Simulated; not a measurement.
# Simulated STM of Mg(0001)-(√3×√3)R30°-Fe surface alloy, part 2 of 3

What would an STM show on Mg(0001)-(√3×√3)R30°-Fe surface alloy at several biases?

Plane-wave DFT, PBEsol, built-in PAW (the session's first sound run).

So far, work function, upper face (eV): step 2 (relaxing the slab) 3.87.

## (3) Images and spectra

This step: plane-wave DFT, PBEsol, built-in PAW; Tersoff-Hamann images.

In the Tersoff-Hamann model the current follows the density of the states between the Fermi level and the bias, at the tip's place. That density is a faint tail, so the mesh is dense, empty bands are added and converged tightly, and narrow windows give the spectrum.

Contents of input.yaml:

```yaml
crystal:
  lattice:
    - [5.5598830923, 0.0, 0.0]
    - [2.7799415461, 4.815, 0.0]
    - [0.0, 0.0, 25.11956]
  atoms:
    - { symbol: Mg, position: [1.7e-09, 0.3333333317, 0.3383817232] }
    - { symbol: Mg, position: [0.3333333317, 0.6666666667, 0.3383817232] }
    - { symbol: Mg, position: [0.6666666667, 1.7e-09, 0.3383817232] }
    - { symbol: Mg, position: [0.0, 0.0, 0.4421462796] }
    - { symbol: Mg, position: [0.3333333333, 0.3333333333, 0.4421462796] }
    - { symbol: Mg, position: [0.6666666667, 0.6666666667, 0.4421462796] }
    - { symbol: Mg, position: [-0.0060385809, 0.3393719142, 0.5459329967] }
    - { symbol: Mg, position: [0.3393719142, 0.6666666667, 0.5459329967] }
    - { symbol: Mg, position: [0.6666666667, -0.0060385809, 0.5459329967] }
    - { symbol: Mg, position: [0.0, 0.0, 0.6452264398] }
    - { symbol: Mg, position: [0.3333333333, 0.3333333333, 0.6452264398] }
    - { symbol: Fe, position: [0.6666666667, 0.6666666667, 0.6288288768], spin: 3.0 }
magnetization:
  spin_polarized: true
kpoints:
  mp_grid: { grid: [12, 12, 1] }
hamiltonian:
  xc: pbesol
scf:
  occupations: { method: fermi_dirac, width: 0.05 }
  convergence: { dr2_threshold: 1.0e-09 }
  n_extra_bands: 25
efield:
  axis: 3
  dipole_correction: true
  ramp_position: 0.97
  ramp_width: 0.06
output:
  band_densities:
    - { e_range: [-0.05, 0] }
    - { e_range: [-0.4, 0] }
    - { e_range: [-1.2, 0] }
    - { e_range: [0, 0.05] }
    - { e_range: [0, 0.4] }
    - { e_range: [0, 1.2] }
    - { e_range: [-2.0, -1.8] }
    - { e_range: [-1.8, -1.6] }
    - { e_range: [-1.6, -1.4] }
    - { e_range: [-1.4, -1.2] }
    - { e_range: [-1.2, -1.0] }
    - { e_range: [-1.0, -0.8] }
    - { e_range: [-0.8, -0.6] }
    - { e_range: [-0.6, -0.4] }
    - { e_range: [-0.4, -0.2] }
    - { e_range: [-0.2, 0.0] }
    - { e_range: [0.0, 0.2] }
    - { e_range: [0.2, 0.4] }
    - { e_range: [0.4, 0.6] }
    - { e_range: [0.6, 0.8] }
    - { e_range: [0.8, 1.0] }
    - { e_range: [1.0, 1.2] }
    - { e_range: [1.2, 1.4] }
    - { e_range: [1.4, 1.6] }
    - { e_range: [1.6, 1.8] }
    - { e_range: [1.8, 2.0] }
  band_residual_tolerance: 0.0001
  dos: { projected: true, e_range: [-5, 4] }
  write_potential: true
  write_density: true
  volumetric_format: npy
```

Started as:

```sh
$ dft run input.yaml --threads 4 --pin off --max-ram 6144MiB --backend cpu --events-out ev --progress --plain --runs-dir out
```

Numbers of over 12 decimals in the logs are rounded to 6 here.

What it wrote:

```text
[...]
Crystal: 12 atoms, lattice volume = 672.472 Å³
Basis set: ecut = 420 eV, 13163 PW (Γ)
Bands: 88, of which v1, the nominal top of the filled ones, is band 63 counted from 1 (62 counted from 0)
Symmetry: 6 space group operations
k-points: 19 of 144 (time reversal used)
[...]
Starting moments: Σ|m| = 3 μB on 1 of 12 sites
[...]
SCF iter   1: F=—  HF=-25477.322209 eV  |F-HF|=—  |Δ(HF+E_count)|=         —  Δρ=1.17e-2 (↑7.03e-3 ↓1.17e-2)  dr2=1.32e1  dr2_m=6.47e-2  M=2.533 μB ∫|m|=3.094 μB  β_m=1.00  ethr=3.10e-3  p=0.000 e·Å  D=6.41e-7 V/Å  ΔV_dip=-0.00 eV  dr2_dipole=2.56e0  V_vac-E_F(+/−)=4.95/4.95 eV  ⟨swp⟩=11.7  Hψ=17250  notcnv=0  defer=139
[...]
SCF iter  15: F=-25477.279771 eV  HF=-25477.279771 eV  |F-HF|=3.64e-12  |Δ(HF+E_count)|=  1.67e-10  Δρ=7.82e-8 (↑3.03e-8 ↓7.82e-8)  dr2=1.36e-10  dr2_m=4.57e-12  M=2.754 μB ∫|m|=3.462 μB  ethr=1.00e-12  p=-0.005 e·Å  D=-1.45e-3 V/Å  ΔV_dip=0.04 eV  dr2_dipole=3.12e-11  V_vac-E_F(+/−)=3.83/3.79 eV  ⟨swp⟩=18.9  Hψ=19123  notcnv=0
SCF 1 converged in 15 iterations: F = -25477.279771 eV  dr2 = 1.36e-10
[...]
SCF converged after 15 iterations
Magnetization: 2.7535 μB (64.3768 up, 61.6232 down)
Absolute magnetization: 3.4626 μB (∫|ρ↑−ρ↓|, with the PAW one-centre terms)
[...]
Per-site moments (μB) at R_I (Å): [(-0.000646657, 1.319268), (-0.000646657, 1.319268), (-0.000646657, 1.319268), (-0.00113808, 1.319268), (-0.00113808, 1.319268), (0.010754, 1.311480), (-0.016748, 1.140724), (-0.016748, 1.140724), (-0.016748, 1.140724), (-0.041083, 1.285990), (-0.041083, 1.285990), (2.841154, 1.140724)]
Free energy (F): -25477.279771 eV
[...]
Internal energy: -25477.209747 eV  (E = F + TS)
E sigma→0 (E₀):  -25477.244759 eV
Entropy (-TS):   -0.070024 eV (-5.835 meV/atom)
Fermi energy:    0.157766 eV
Dipole field:    D = -0.001447 V/Å  (p = -0.005379 e·Å, saw-weighted, corrected)
Work function:   Φ+ = 3.8284 eV   Φ− = 3.7921 eV
[...]
--- Band table (eV; the first three rows and the last of 38) ---
  k-point 0 ↑: bands = [... 59 lower, -0.1071, -0.1071, -0.1022, -0.0621, -0.0621, 0.5307, 0.5458, 0.7046, ... 21 higher]
  k-point 1 ↑: bands = [... 59 lower, -0.5368, -0.5213, -0.2215, 0.1532, 0.3816, 0.4289, 0.4860, 0.8939, ... 21 higher]
  k-point 2 ↑: bands = [... 59 lower, -0.9090, -0.8715, -0.4128, -0.1926, 0.0449, 0.1866, 0.9438, 1.0882, ... 21 higher]
  k-point 18 ↓: bands = [... 59 lower, -0.4445, 0.1010, 0.1010, 0.4692, 0.4692, 0.6886, 1.6001, 1.6001, ... 21 higher]
--- Band densities, each state counted as filled ---
  window                                       electrons  max residual (eV)  cut levels
  e_range: [-0.05, 0]                0.166667 + 0.291667             1.1e-6           0
  e_range: [-0.4, 0]                 1.125000 + 1.881944             2.1e-6           0
  e_range: [-1.2, 0]                 3.423611 + 5.194444             2.1e-6           0
  e_range: [0, 0.05]                 0.208333 + 0.395833             2.6e-6           0
  e_range: [0, 0.4]                  1.180556 + 2.388889             6.8e-6           0
  e_range: [0, 1.2]                  3.250000 + 5.465278             4.7e-5           0
  e_range: [-2, -1.8]                0.541667 + 0.541667             7.4e-7           0
  e_range: [-1.8, -1.6]              0.416667 + 0.541667             6.2e-7           0
  e_range: [-1.6, -1.4]              0.791667 + 0.458333             4.4e-7           0
  e_range: [-1.4, -1.2]              0.333333 + 0.395833             4.3e-7           0
  e_range: [-1.2, -1]                0.541667 + 0.791667             1.1e-6           0
  e_range: [-1, -0.8]                0.500000 + 0.618056             1.1e-6           0
  e_range: [-0.8, -0.6]              0.673611 + 0.805556             1.2e-6           0
  e_range: [-0.6, -0.4]              0.583333 + 1.097222             1.5e-6           0
  e_range: [-0.4, -0.2]              0.541667 + 0.923611             2.1e-6           0
  e_range: [-0.2, 0]                 0.583333 + 0.958333             1.4e-6           0
  e_range: [0, 0.2]                  0.583333 + 1.201389             6.8e-6           0
  e_range: [0.2, 0.4]                0.597222 + 1.187500             6.5e-6           0
  e_range: [0.4, 0.6]                0.493056 + 1.055556             6.3e-6           0
  e_range: [0.6, 0.8]                0.312500 + 0.833333             4.3e-6           0
  e_range: [0.8, 1]                  0.722222 + 0.583333             4.5e-5           0
  e_range: [1, 1.2]                  0.541667 + 0.604167             4.7e-5           0
  e_range: [1.2, 1.4]                0.833333 + 0.534722             2.7e-5           0
  e_range: [1.4, 1.6]                0.381944 + 0.916667             1.9e-5           0
  e_range: [1.6, 1.8]                0.750000 + 0.590278             2.3e-5           0
  e_range: [1.8, 2]                  0.763889 + 0.555556             2.3e-5           0
```

It took 3.3 min on 4 threads of Arm Neoverse N1, shared host; peak memory 3.1 GiB; 13 min of CPU time.

Numbers from this step:

| Quantity | Value |
| --- | --- |
| energy at zero smearing | -25477.2448 eV |
| total moment | 2.754 μB |
| work function, upper face | 3.828 eV |
| work function, lower face | 3.792 eV |
| dipole along the normal | -0.005379 e·Å |
| decay constant at -0.05 V | 1.013 Å⁻¹ |
| decay constant at -0.4 V | 1.044 Å⁻¹ |
| decay constant at -1.2 V | 1.072 Å⁻¹ |
| decay constant at +0.05 V | 1.037 Å⁻¹ |
| decay constant at +0.4 V | 1.015 Å⁻¹ |
| decay constant at +1.2 V | 0.9903 Å⁻¹ |
| step between the vacuum levels | 0.03636 eV |

Tip height over the top atom over a1 and a2. Constant current at the density 4.559e-06 e/Å^3, sample bias +0.05 V, tip polarisation 0.4 along the up spin.

Ten even steps from '_' (3.94 Å) to '@' (4.08 Å):
```
______..::--====++****####****++==::..__
______..::--==++**######%%####**++==::..
........::==++****##%%%%%%%%%%##**++--::
::....::--==++**##%%%%@@@@@@%%%%##**==--
--::..::--==++**##%%%%@@@@@@@@%%%%**++==
--::::::::--++**##%%%%@@@@@@@@@@%%##**==
==--::::::--==++**##%%@@@@@@@@@@@@%%##++
==--::::::::--==**##%%%%@@@@@@@@@@%%##**
++==::::..::::--==**####%%@@@@@@@@%%##**
++==--::......::--==++**##%%%%%%%%%%%%##
**==--::..____..::--==++**####%%%%%%####
**==--::..______..::--====++****######**
++==--::..________..::::--====++********
++==--::..__________..::::----====++++++
==----::::..________....::::::------====
----::::::............::::::::::::::::::
..::::::::::::::::::::::::::::..........
__......::::::::------------::::....____
____....::::----============----::..____
______..::----====++++****++++==--..____
```
Columns: a1 from 0 to 0.95; rows upwards: a2 from 0 to 0.95.

Tip height over the top atom over a1 and a2. Constant current at the density 7.514e-04 e/Å^3, sample bias +0.4 V.

Values in Å, 12 rows by 16 columns, each cell a mean:
```
2.56 2.56 2.55 2.53 2.50 2.47 2.45 2.44 2.45 2.46 2.48 2.49 2.51 2.52 2.54 2.55
2.53 2.54 2.55 2.54 2.51 2.49 2.46 2.43 2.42 2.43 2.44 2.45 2.47 2.49 2.50 2.52
2.50 2.52 2.53 2.54 2.52 2.50 2.48 2.44 2.41 2.40 2.40 2.41 2.43 2.45 2.46 2.48
2.47 2.49 2.51 2.53 2.53 2.52 2.50 2.47 2.43 2.40 2.39 2.39 2.40 2.42 2.43 2.45
2.47 2.49 2.51 2.52 2.53 2.53 2.51 2.49 2.45 2.42 2.40 2.39 2.40 2.42 2.43 2.45
2.48 2.50 2.51 2.53 2.54 2.54 2.53 2.51 2.47 2.44 2.42 2.41 2.42 2.43 2.45 2.46
2.50 2.52 2.53 2.54 2.55 2.55 2.55 2.53 2.50 2.47 2.45 2.43 2.44 2.45 2.47 2.49
2.52 2.53 2.54 2.55 2.56 2.56 2.56 2.54 2.52 2.49 2.47 2.46 2.46 2.48 2.49 2.50
2.53 2.53 2.53 2.54 2.55 2.56 2.56 2.55 2.54 2.52 2.50 2.49 2.49 2.50 2.51 2.52
2.54 2.53 2.53 2.52 2.52 2.53 2.54 2.54 2.54 2.53 2.52 2.51 2.51 2.52 2.53 2.54
2.55 2.54 2.53 2.51 2.50 2.50 2.51 2.52 2.53 2.53 2.53 2.53 2.53 2.54 2.55 2.55
2.56 2.55 2.54 2.52 2.49 2.47 2.47 2.48 2.49 2.51 2.52 2.52 2.53 2.54 2.55 2.56
```
Columns: a1 from 0 to 0.95; rows upwards: a2 from 0 to 0.95.

Tip height over the top atom over a1 and a2. Constant current at the density 3.745e-05 e/Å^3, sample bias +0.4 V, tip polarisation 0.4 along the up spin.

Ten even steps from '0' (3.93 Å) to '9' (4.04 Å):
```
99988765444445567899
99998764332233456788
89998764322112345678
88888765321101123467
78888765421000012346
67888875431000001235
56788876532100001234
56788887643100000124
56788887654211001124
56788998765422111234
56789999876543222334
66789999987654333445
67789999998765544555
77889999998876666666
78888999999887777777
88888889999888888888
98888888888888888889
99888777777788888999
99988766666677888999
99988765555566778999
```
Columns: a1 from 0 to 0.95; rows upwards: a2 from 0 to 0.95.

Tip height over the top atom over a1 and a2. Constant current at the density 2.455e-03 e/Å^3, sample bias +1.2 V.

Ten even steps from '0' (2.469 Å) to '9' (2.556 Å):
```
99874210000111123578
88875310000111112357
67765320001111111234
45554321011222110012
23343321111222211001
01233221111233321000
01223221111223322100
01233332111122322100
01244543211112222110
12356665421001111111
12457887542000011111
12457898753100000111
12357899875210000111
22346899986421011222
32235688886432122333
43333467776532234455
65432345555433335677
87532222344332345788
98753111122222235789
99864200001111234689
```
Columns: a1 from 0 to 0.95; rows upwards: a2 from 0 to 0.95.

Density over a1 and a2. Constant height 4 Å over the top atom, sample bias -0.05 V, tip polarisation 0.4 along the up spin.

Ten even steps from '_' (4.50 × 1e-6 e/Å³) to '@' (5.67 × 1e-6 e/Å³):
```
@@@@@@%%##**++====------====++**##%%%%@@
@@@@@@%%##**++==--::::::::--====++**##%%
%%@@@@%%%%**++==--::......::::--==++**##
##%%%%%%%%##++==--::..____....::--==++**
**##%%%%%%##**==--::..________..::--==++
++####%%%%##**++==::..__________..::--==
++**##%%%%%%##**==--::..__________..::==
==**####%%%%##**++==::..__________..::--
==++####%%%%%%##**++--::..______....::--
==**##%%%%@@%%%%##**==--::........::::--
++**##%%%%@@@@@@%%##**==--::::::::::--==
++**##%%@@@@@@@@@@%%##++====--------====
****##%%@@@@@@@@@@%%%%##**++==========++
**####%%%%@@@@@@@@@@%%####**++++++++++**
####%%%%%%@@@@@@@@@@@@%%######********##
%%%%%%%%%%%%%%%%@@@@%%%%%%%%##########%%
%%%%%%%%%%####%%%%%%%%%%%%%%%%%%%%%%%%%%
@@@@%%%%##################%%%%%%%%@@@@@@
@@@@@@%%####****++********####%%%%@@@@@@
@@@@@@%%##**++++======++++****##%%%%@@@@
```
Columns: a1 from 0 to 0.95; rows upwards: a2 from 0 to 0.95.

Table of local density of states 4 A over the top atom by energy, zero at the Fermi level; values in e/(Å³ eV):

```csv
energy (eV),mean over the cell,over Fe (atom 12),over Mg (atom 10)
-1.90,1.8e-5,1.4e-5,2.1e-5
-1.70,2.1e-5,1.7e-5,2.4e-5
-1.50,1.9e-5,1.6e-5,2.1e-5
-1.30,1.3e-5,8.0e-6,1.6e-5
-1.10,2.6e-5,1.6e-5,3.2e-5
-0.90,1.1e-5,8.9e-6,1.2e-5
-0.70,9.0e-5,6.6e-5,1.0e-4
-0.50,1.1e-4,6.3e-5,1.3e-4
-0.30,6.0e-5,5.0e-5,6.4e-5
-0.10,6.6e-5,5.9e-5,6.9e-5
-0.03,9.9e-5,8.2e-5,1.1e-4
0.03,1.2e-4,1.3e-4,1.1e-4
0.10,1.2e-4,1.1e-4,1.2e-4
0.30,7.6e-5,6.4e-5,8.2e-5
0.50,1.4e-4,1.5e-4,1.4e-4
0.70,1.1e-4,1.3e-4,1.0e-4
0.90,1.4e-4,1.4e-4,1.4e-4
1.10,1.1e-4,1.1e-4,1.2e-4
1.30,1.4e-4,6.8e-5,1.9e-4
1.50,2.1e-4,1.6e-4,2.5e-4
1.70,4.7e-4,3.4e-4,5.6e-4
1.90,4.7e-4,3.4e-4,5.6e-4
```

Spin polarisation of the vacuum states at 4 A against energy, zero at the Fermi level:

```csv
energy (eV),mean over the cell,over Fe (atom 12),over Mg (atom 10)
-1.90,0.0139,0.171,-0.0529
-1.70,-0.165,0.180,-0.293
-1.50,0.320,0.486,0.254
-1.30,-0.418,-0.101,-0.505
-1.10,-0.0279,0.607,-0.197
-0.90,-0.188,-0.224,-0.177
-0.70,-0.0939,0.0786,-0.148
-0.50,-0.116,0.216,-0.206
-0.30,0.295,0.447,0.275
-0.10,0.394,0.441,0.388
-0.03,0.150,0.249,0.113
0.03,-0.632,-0.478,-0.728
0.10,0.129,0.136,0.149
0.30,-0.397,-0.504,-0.327
0.50,-0.350,-0.515,-0.248
0.70,-0.432,-0.580,-0.316
0.90,0.0397,-0.232,0.190
1.10,-0.312,-0.699,-0.0587
1.30,-0.0789,0.110,-0.114
1.50,0.123,0.0809,0.131
1.70,0.125,0.170,0.107
1.90,0.217,0.202,0.226
```

States from 0 to 0.4 eV. Table of planar mean of the window's density by height over the top atom:

```csv
height over the top atom (Å),planar mean of the window's density (e/Å³)
1.50,0.00413
1.75,0.00283
2.00,0.00187
2.25,0.00120
2.50,7.5e-4
2.75,4.7e-4
3.00,2.9e-4
3.25,1.7e-4
3.50,1.1e-4
3.75,6.4e-5
4.00,3.9e-5
4.25,2.3e-5
4.50,1.4e-5
4.75,8.3e-6
5.00,4.9e-6
5.25,2.9e-6
5.50,1.7e-6
5.75,1.0e-6
6.00,6.0e-7
6.25,3.6e-7
6.50,2.1e-7
6.75,1.3e-7
7.00,7.4e-8
```

Projected DOS per atom over height of the atomic layer and energy from the Fermi level. Layers: Mg3 Mg3 Mg3 Mg2Fe from below.

Values in states/eV, 22 rows by 4 columns, each cell a mean:
```
0.06 0.05 0.05 0.08
0.05 0.05 0.05 0.10
0.09 0.07 0.07 0.16
0.08 0.06 0.09 0.18
0.11 0.10 0.12 0.31
0.08 0.09 0.10 0.25
0.14 0.16 0.14 0.35
0.18 0.11 0.09 0.36
0.19 0.10 0.11 0.88
0.13 0.10 0.11 1.21
0.14 0.14 0.14 0.99
0.20 0.21 0.20 0.57
0.24 0.24 0.23 0.45
0.30 0.26 0.26 0.47
0.33 0.28 0.26 0.78
0.34 0.30 0.28 2.21
0.31 0.27 0.21 1.53
0.28 0.26 0.25 0.44
0.30 0.23 0.22 0.31
0.32 0.29 0.28 0.32
0.19 0.20 0.20 0.17
0.19 0.22 0.24 0.16
```
Columns: height of the atomic layer (Å) from 8.5 to 16.1; rows upwards: energy from the Fermi level (eV) from -4.97 to 3.92.

Site moment by atom:

```csv
atom,site moment (μB)
Mg1,0.00
Mg2,0.00
Mg3,0.00
Mg4,0.00
Mg5,0.00
Mg6,0.01
Mg7,-0.02
Mg8,-0.02
Mg9,-0.02
Mg10,-0.04
Mg11,-0.04
Fe12,2.84
```

Spin density in the ca plane at fractional y = 0.667, with atoms of Mg and Fe within 0.2 Å of it.

Ten even steps from '0' (0.0 e/Å³) to '9' (5.0 e/Å³), each cell a mean:
```
00000000000000000000000000000000000000000000
00000000000000000000000000000000000000000000
00000000000000000000000000000000000000000000
00000000000000000000000023100000000000000000
00000000000000000000000159300000000000000000
00000000000000000000000037300000000000000000
00000000000000000000000001000000000000000000
00000000000000000000000000000000000000000000
00000000000000000000000000000000000000000000
00000000000000000000000000000000000000000000
00000000000000000000000000000000000000000000
00000000000000000000000000000000000000000000
00000000000000000000000000000000000000000000
00000000000000000000000000000000000000000000
00000000000000000000000000000000000000000000
```
Columns run along c (16.0 Å, from fractional 0.27 to 0.91 of the cell), rows up along a (5.6 Å). Atoms in or near the plane, at fractional coordinates: Mg at (0.34, 0.33), Mg at (0.44, 0.67), Mg at (0.55, 0.34), Fe at (0.63, 0.67).

Band density in the ca plane at fractional y = 0.667, with atoms of Mg and Fe within 0.2 Å of it.

Ten steps, logarithmic in the rise over the least value, from '0' (0.00 Å⁻³) to '9' (0.21 Å⁻³), each cell a mean:
```
00000000000000000000011111000000000000000000
00000000000001110000011111110000000000000000
00000000000000111100111234321000000000000000
00000111000000111110112367631000000000000000
00000111100010111111112489731000000000000000
00000111100010111111112479731000000000000000
00000111100000111100112355421000000000000000
00000000100001111000011232211000000000000000
00000000011111110000001111110000000000000000
00000100011100000001000111110000000000000000
00000000011100000000000000110000000000000000
00000000011100000000000000000000000000000000
00000000000000000000000000000000000000000000
00000000000000000000000000000000000000000000
00000000000000000000000000000000000000000000
```
Columns run along c (16.0 Å, from fractional 0.27 to 0.91 of the cell), rows up along a (5.6 Å). Atoms in or near the plane, at fractional coordinates: Mg at (0.34, 0.33), Mg at (0.44, 0.67), Mg at (0.55, 0.34), Fe at (0.63, 0.67).

Band density in the ca plane at fractional y = 0.667, with atoms of Mg and Fe within 0.2 Å of it.

Values in units of 1e-1 Å⁻³, 8 rows by 16 columns, each cell a mean:
```
0.0 0.1 0.1 0.1 0.1 0.1 0.1 0.1 0.1 0.2 0.1 0.0 0.0 0.0 0.0 0.0
0.0 0.1 0.1 0.1 0.1 0.1 0.1 0.1 0.4 1.4 0.1 0.0 0.0 0.0 0.0 0.0
0.0 0.1 0.1 0.1 0.1 0.1 0.1 0.1 1.8 6.9 0.1 0.0 0.0 0.0 0.0 0.0
0.0 0.1 0.1 0.1 0.1 0.1 0.1 0.1 0.9 1.4 0.1 0.0 0.0 0.0 0.0 0.0
0.0 0.0 0.0 0.1 0.1 0.1 0.1 0.1 0.2 0.1 0.1 0.0 0.0 0.0 0.0 0.0
0.0 0.1 0.0 0.1 0.1 0.1 0.1 0.1 0.1 0.1 0.1 0.0 0.0 0.0 0.0 0.0
0.0 0.1 0.1 0.1 0.1 0.1 0.1 0.1 0.1 0.1 0.1 0.0 0.0 0.0 0.0 0.0
0.0 0.1 0.1 0.1 0.1 0.1 0.1 0.1 0.1 0.1 0.1 0.0 0.0 0.0 0.0 0.0
```
Columns run along c (16.0 Å, from fractional 0.27 to 0.91 of the cell), rows up along a (5.6 Å). Atoms in or near the plane, at fractional coordinates: Mg at (0.34, 0.33), Mg at (0.44, 0.67), Mg at (0.55, 0.34), Fe at (0.63, 0.67).

By hand: a state at energy E under a flat barrier decays with κ = 0.512 √(barrier in eV) Å⁻¹. For the window at +0.05 V the mean barrier is 3.83 − (+0.03) = 3.80 eV, so κ = 1.00 Å⁻¹ for states at the zone centre; the fit gives 1.04 Å⁻¹. It is larger, as for states with momentum along the surface, which decay faster.

Over the biases and setpoints the corrugation runs from 0.016 to 0.38 Å.

(Part 2 of 3 ends here.)

[Logs are printed without paths, hosts, clocks, repeated set-up lines and the standing remarks that a program may print on its own settings, such as how far it seeks lower states.]

[Hosts, paths, dates, database ids (printed as entryN), source tags and the programs' standing remarks are cut or masked in the printed files.]
